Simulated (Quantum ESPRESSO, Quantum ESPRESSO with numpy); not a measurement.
```
! title: Band extrema and thermoelectric coefficients of Cu3TeF (invented, antiperovskite type)
! method: DFT PBEsol, scalar-relativistic, plane waves, GBRV ultrasoft pseudopotentials
! program: Quantum ESPRESSO 7.5 and Quantum ESPRESSO with numpy post-processing
! settings of one run: cutoff 45 Ry, 6×6×6 k-mesh, Marzari-Vanderbilt occupations, smearing width 0.02 Ry, SCF threshold 1.00e-11 Ry
! cost: 6 runs, 15 min in all on 4 MPI ranks of Arm Neoverse V1, shared host (the runs of this entry)
! notes: The structure was built from a prototype and need not be the compound’s stable phase. At 300 K and 1e18 cm⁻³ the electrons give a Lorenz number of 2.36e-8 V²/K², against 1.86e-8 for one parabolic band: non-parabolic or further bands raise it, and so does an edge that the interpolation resolves poorly, so the value is rough. Semilocal functionals usually give gaps that are too small, and light masses that are too light along with them. Spin–orbit coupling is left out, which can shift and split bands of the heavier elements. The structure was built on a prototype and is not known to exist; its stability against other structures was not tested. An elastic constant combination is negative: this structure is mechanically unstable.
! gap: 1.901 eV, indirect
! valence-band maximum: M
! conduction-band minimum: Γ
! hole valleys: 3
! hole masses along [100], from the top branch down (mₑ): 4.56, 4.56
! hole masses along [111], from the top branch down (mₑ): 4.38, 0.972
! Seebeck coefficient at 300 K, n-type 1e19 cm⁻³ (x, y, z): -472, -472, -472 µV/K
! Seebeck coefficient at 300 K, p-type 1e19 cm⁻³ (x, y, z): 627, 627, 627 µV/K
CELL_PARAMETERS angstrom
4.80143 0.00000 0.00000
0.00000 4.80143 0.00000
0.00000 0.00000 4.80143
ATOMIC_POSITIONS crystal
F 0.00000 0.00000 0.00000
Te 0.50000 0.50000 0.50000
Cu 0.50000 0.50000 0.00000
Cu 0.50000 0.00000 0.50000
Cu 0.00000 0.50000 0.50000
```

[Launcher and loader lines and one remark on files are left out of these logs.]

[Logs are printed without paths, hosts, clocks, repeated set-up lines and the standing remarks that a program may print on its own settings, such as how far it seeks lower states.]

[Hosts, paths, dates, database ids (printed as entryN), source tags and the programs' standing remarks are cut or masked in the printed files.]
